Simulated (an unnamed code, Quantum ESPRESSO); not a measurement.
# Quantum ESPRESSO and the unnamed code on the carriers of Rb3TeBr (invented, antiperovskite type), part 2 of 5

How far can the band-edge numbers of Rb3TeBr (invented, antiperovskite type) be trusted? Compute them twice, with different programs.

Quantum ESPRESSO 7.5 and the unnamed code; DFT PBE, scalar-relativistic, plane waves, GBRV ultrasoft pseudopotentials (the session's first sound run).

So far. Step 2 (Ground state, Quantum ESPRESSO): At this level the gap is 1.57 eV on the k-mesh of the self-consistent run, which can miss the band edges.

## 3. Bands over the whole zone, Quantum ESPRESSO

Transport needs the bands over the whole zone. They are solved at fixed density on 8×8×8 points, with empty bands.

nscf.in reads:

```
 &control
  verbosity = 'high'
    calculation='nscf',
    prefix='x',
    outdir='./tmp',
    pseudo_dir='./pseudo',
 /
 &system
  nbnd = 31
    ibrav=0,
    nat=5,
    ntyp=3,
    ecutwfc=40.0,
    ecutrho=240.0,
    occupations='fixed',
 /
 &electrons
  diago_full_acc = .true.
  diago_thr_init = 1.0d-9
    conv_thr=1.0d-12,
    mixing_beta=0.7,
    electron_maxstep=100,
 /
ATOMIC_SPECIES
 Br     79.9040  Br.upf
 Te    127.6000  Te.upf
 Rb     85.4678  Rb.upf
CELL_PARAMETERS angstrom
     6.912070083    0.000000000    0.000000000
     0.000000000    6.912070083    0.000000000
     0.000000000    0.000000000    6.912070083
ATOMIC_POSITIONS crystal
 Br     0.000000000   0.000000000   0.000000000
 Te     0.500000000   0.500000000   0.500000000
 Rb     0.500000000   0.500000000   0.000000000
 Rb     0.500000000   0.000000000   0.500000000
 Rb     0.000000000   0.500000000   0.500000000
K_POINTS automatic
 8 8 8 0 0 0
```

Command:

```bash
OMP_NUM_THREADS=1 mpirun -n 4 pw.x -nk 4 -in nscf.in > nscf.out
```

What it wrote:

```text
[banner, memory and clock lines left out]
Program PWSCF v.7.5

     Atomic positions and unit cell read from directory:
     ./tmp/x.save/

     Message from routine setup:
     using ibrav=0 with symmetry is DISCOURAGED, use correct ibrav instead

     G-vector sticks info

     bravais-lattice index     =            0
     lattice parameter (alat)  =      13.0619  a.u.
     unit-cell volume          =    2228.5429 (a.u.)^3
     number of atoms/cell      =            5
     number of atomic types    =            3
     number of electrons       =        40.00
     number of Kohn-Sham states=           31
     kinetic-energy cutoff     =      40.0000  Ry
     charge density cutoff     =     240.0000  Ry
     Exchange-correlation= SLA  PW   PBE  PBE
                           (   1   4   3   4   0   0   0)

     celldm(1)=  13.061919  celldm(2)=   0.000000  celldm(3)=   0.000000
     celldm(4)=   0.000000  celldm(5)=   0.000000  celldm(6)=   0.000000

     crystal axes: (cart. coord. in units of alat)
               a(1) = (   1.000000   0.000000   0.000000 )
               a(2) = (   0.000000   1.000000   0.000000 )
               a(3) = (   0.000000   0.000000   1.000000 )

     reciprocal axes: (cart. coord. in units 2 pi/alat)
               b(1) = (  1.000000  0.000000  0.000000 )
               b(2) = (  0.000000  1.000000  0.000000 )
               b(3) = (  0.000000  0.000000  1.000000 )

     PseudoPot. # 1 for Br read from file:
     ./pseudo/Br.upf
     Pseudo is Ultrasoft + core correction, Zval =  7.0
     Using radial grid of  879 points,  6 beta functions with:
                l(1) =   0
                l(2) =   0
                l(3) =   1
                l(4) =   1
                l(5) =   2
                l(6) =   2
     Q(r) pseudized with  8 coefficients,  rinner =    1.100   1.100   1.100
                                                       1.100   1.100

     PseudoPot. # 2 for Te read from file:
     ./pseudo/Te.upf
     Pseudo is Ultrasoft + core correction, Zval =  6.0
     Using radial grid of  891 points,  5 beta functions with:
                l(1) =   0
                l(2) =   0
                l(3) =   1
                l(4) =   1
                l(5) =   2
     Q(r) pseudized with  6 coefficients,  rinner =    1.800   1.800   1.800
                                                       1.800   1.800

     PseudoPot. # 3 for Rb read from file:
     ./pseudo/Rb.upf
     Pseudo is Ultrasoft + core correction, Zval =  9.0
     Using radial grid of  881 points,  6 beta functions with:
                l(1) =   0
                l(2) =   0
                l(3) =   1
                l(4) =   1
                l(5) =   2
                l(6) =   2
     Q(r) pseudized with  8 coefficients,  rinner =    1.900   1.900   1.900
                                                       1.900   1.900

     atomic species   valence    mass     pseudopotential
     Br                7.00    79.90400     Br( 1.00)
     Te                6.00   127.60000     Te( 1.00)
     Rb                9.00    85.46780     Rb( 1.00)

     48 Sym. Ops., with inversion, found

   Cartesian axes

     site n.     atom                  positions (alat units)
         1        Br     tau(   1) = (   0.0000000   0.0000000   0.0000000  )
         2        Te     tau(   2) = (   0.5000000   0.5000000   0.5000000  )
         3        Rb     tau(   3) = (   0.5000000   0.5000000   0.0000000  )
         4        Rb     tau(   4) = (   0.5000000   0.0000000   0.5000000  )
         5        Rb     tau(   5) = (   0.0000000   0.5000000   0.5000000  )

   Crystallographic axes

     site n.     atom                  positions (cryst. coord.)
         1        Br     tau(   1) = (  0.0000000  0.0000000  0.0000000  )
         2        Te     tau(   2) = (  0.5000000  0.5000000  0.5000000  )
         3        Rb     tau(   3) = (  0.5000000  0.5000000  0.0000000  )
         4        Rb     tau(   4) = (  0.5000000  0.0000000  0.5000000  )
         5        Rb     tau(   5) = (  0.0000000  0.5000000  0.5000000  )

     number of k points=    35
                       cart. coord. in units 2pi/alat
        k(    1) = (   0.0000000   0.0000000   0.0000000), wk =   0.0039062
        k(    2) = (   0.0000000   0.0000000   0.1250000), wk =   0.0234375
        k(    3) = (   0.0000000   0.0000000   0.2500000), wk =   0.0234375
        k(    4) = (   0.0000000   0.0000000   0.3750000), wk =   0.0234375
        k(    5) = (   0.0000000   0.0000000  -0.5000000), wk =   0.0117188
        k(    6) = (   0.0000000   0.1250000   0.1250000), wk =   0.0468750
        [...]

                       cryst. coord.
        k(    1) = (   0.0000000   0.0000000   0.0000000), wk =   0.0039062
        k(    2) = (   0.0000000   0.0000000   0.1250000), wk =   0.0234375
        k(    3) = (   0.0000000   0.0000000   0.2500000), wk =   0.0234375
        k(    4) = (   0.0000000   0.0000000   0.3750000), wk =   0.0234375
        k(    5) = (   0.0000000   0.0000000  -0.5000000), wk =   0.0117188
        k(    6) = (   0.0000000   0.1250000   0.1250000), wk =   0.0468750
        [...]

     Dense  grid:   140089 G-vectors     FFT dimensions: (  72,  72,  72)

     Smooth grid:    76237 G-vectors     FFT dimensions: (  54,  54,  54)

     The potential is recalculated from file :
     ./tmp/x.save/charge-density

     negative rho (up, down):  2.211E-01 0.000E+00
     Starting wfcs are   38 randomized atomic wfcs

     Band Structure Calculation
     Davidson diagonalization with overlap

     Computing kpt #:     1  of     9 on this pool
     c_bands:  1 eigenvalues not converged

     Computing kpt #:     2  of     9 on this pool

     Computing kpt #:     3  of     9 on this pool

     Computing kpt #:     4  of     9 on this pool

     Computing kpt #:     5  of     9 on this pool

     Computing kpt #:     6  of     9 on this pool

     Computing kpt #:     7  of     9 on this pool

     Computing kpt #:     8  of     9 on this pool

     Computing kpt #:     9  of     9 on this pool

     ethr =  1.00E-09,  avg # of iterations = 53.9

     End of band structure calculation

          k = 0.0000 0.0000 0.0000 (  9459 PWs)   bands (ev):

   -26.1061 -26.0992 -26.0992 -12.0932 -10.2813 -10.2813 -10.2813 -10.2505
   -10.2505 -10.2505 -10.1115 -10.1115 -10.1115  -7.9018  -0.3458  -0.3458
    -0.3458   0.8517   0.8517   0.8517   2.4253   4.3291   4.3291   4.8307
     4.8307   4.8307   6.8288   6.8288   6.8288   7.0999   7.0999

          k = 0.0000 0.0000 0.1250 (  9539 PWs)   bands (ev):

   -26.1059 -26.0995 -26.0992 -12.0933 -10.2802 -10.2797 -10.2797 -10.2511
   -10.2511 -10.2507 -10.1253 -10.1125 -10.1125  -7.8736  -0.3592  -0.3457
    -0.3457   0.7234   0.8410   0.8410   2.5386   4.3601   4.3965   4.8560
     4.8784   4.8784   6.4619   6.8006   6.8006   6.9950   7.0237

          k = 0.0000 0.0000 0.2500 (  9506 PWs)   bands (ev):

   -26.1052 -26.1001 -26.0992 -12.0933 -10.2766 -10.2754 -10.2754 -10.2527
   -10.2527 -10.2510 -10.1585 -10.1151 -10.1151  -7.8060  -0.3902  -0.3454
    -0.3454   0.4531   0.8157   0.8157   2.8230   4.3380   4.5942   4.9235
     4.9984   4.9984   6.0877   6.6413   6.7367   6.7367   6.7540

          k = 0.0000 0.0000 0.3750 (  9518 PWs)   bands (ev):

   -26.1043 -26.1009 -26.0992 -12.0934 -10.2703 -10.2699 -10.2699 -10.2555
   -10.2555 -10.2514 -10.1931 -10.1178 -10.1178  -7.7387  -0.4192  -0.3451
    -0.3451   0.2177   0.7910   0.7910   3.2102   4.0827   4.8998   5.0031
     5.1271   5.1271   6.0048   6.0825   6.5291   6.6723   6.6723

     [... levels at further points cut ...]
          k =-0.5000-0.5000-0.5000 (  9568 PWs)   bands (ev):

   -26.1015 -26.1015 -26.1015 -12.0924 -10.4490 -10.2940 -10.2940 -10.2940
   -10.2226 -10.2226 -10.2226 -10.0635 -10.0635  -7.3781  -0.3811  -0.3811
    -0.3811   0.0495   0.0495   0.0495   4.7507   4.9432   4.9432   4.9432
     5.0758   5.0758   5.0758   6.4956   6.4956   6.4956   6.7148

     highest occupied, lowest unoccupied level (ev):     0.8517    2.4253

     XML data file, pseudopotentials, collected wavefunctions
```

Numbers from this step:

| Item | Value |
| --- | --- |
| gap on the band mesh | 1.574 eV |

(Part 2 of 5 ends here.)

[Launcher and loader lines and one remark on files are left out of these logs.]

[Logs are printed without paths, hosts, clocks, repeated set-up lines and the standing remarks that a program may print on its own settings, such as how far it seeks lower states.]

[Hosts, paths, dates, database ids (printed as entryN), source tags and the programs' standing remarks are cut or masked in the printed files.]
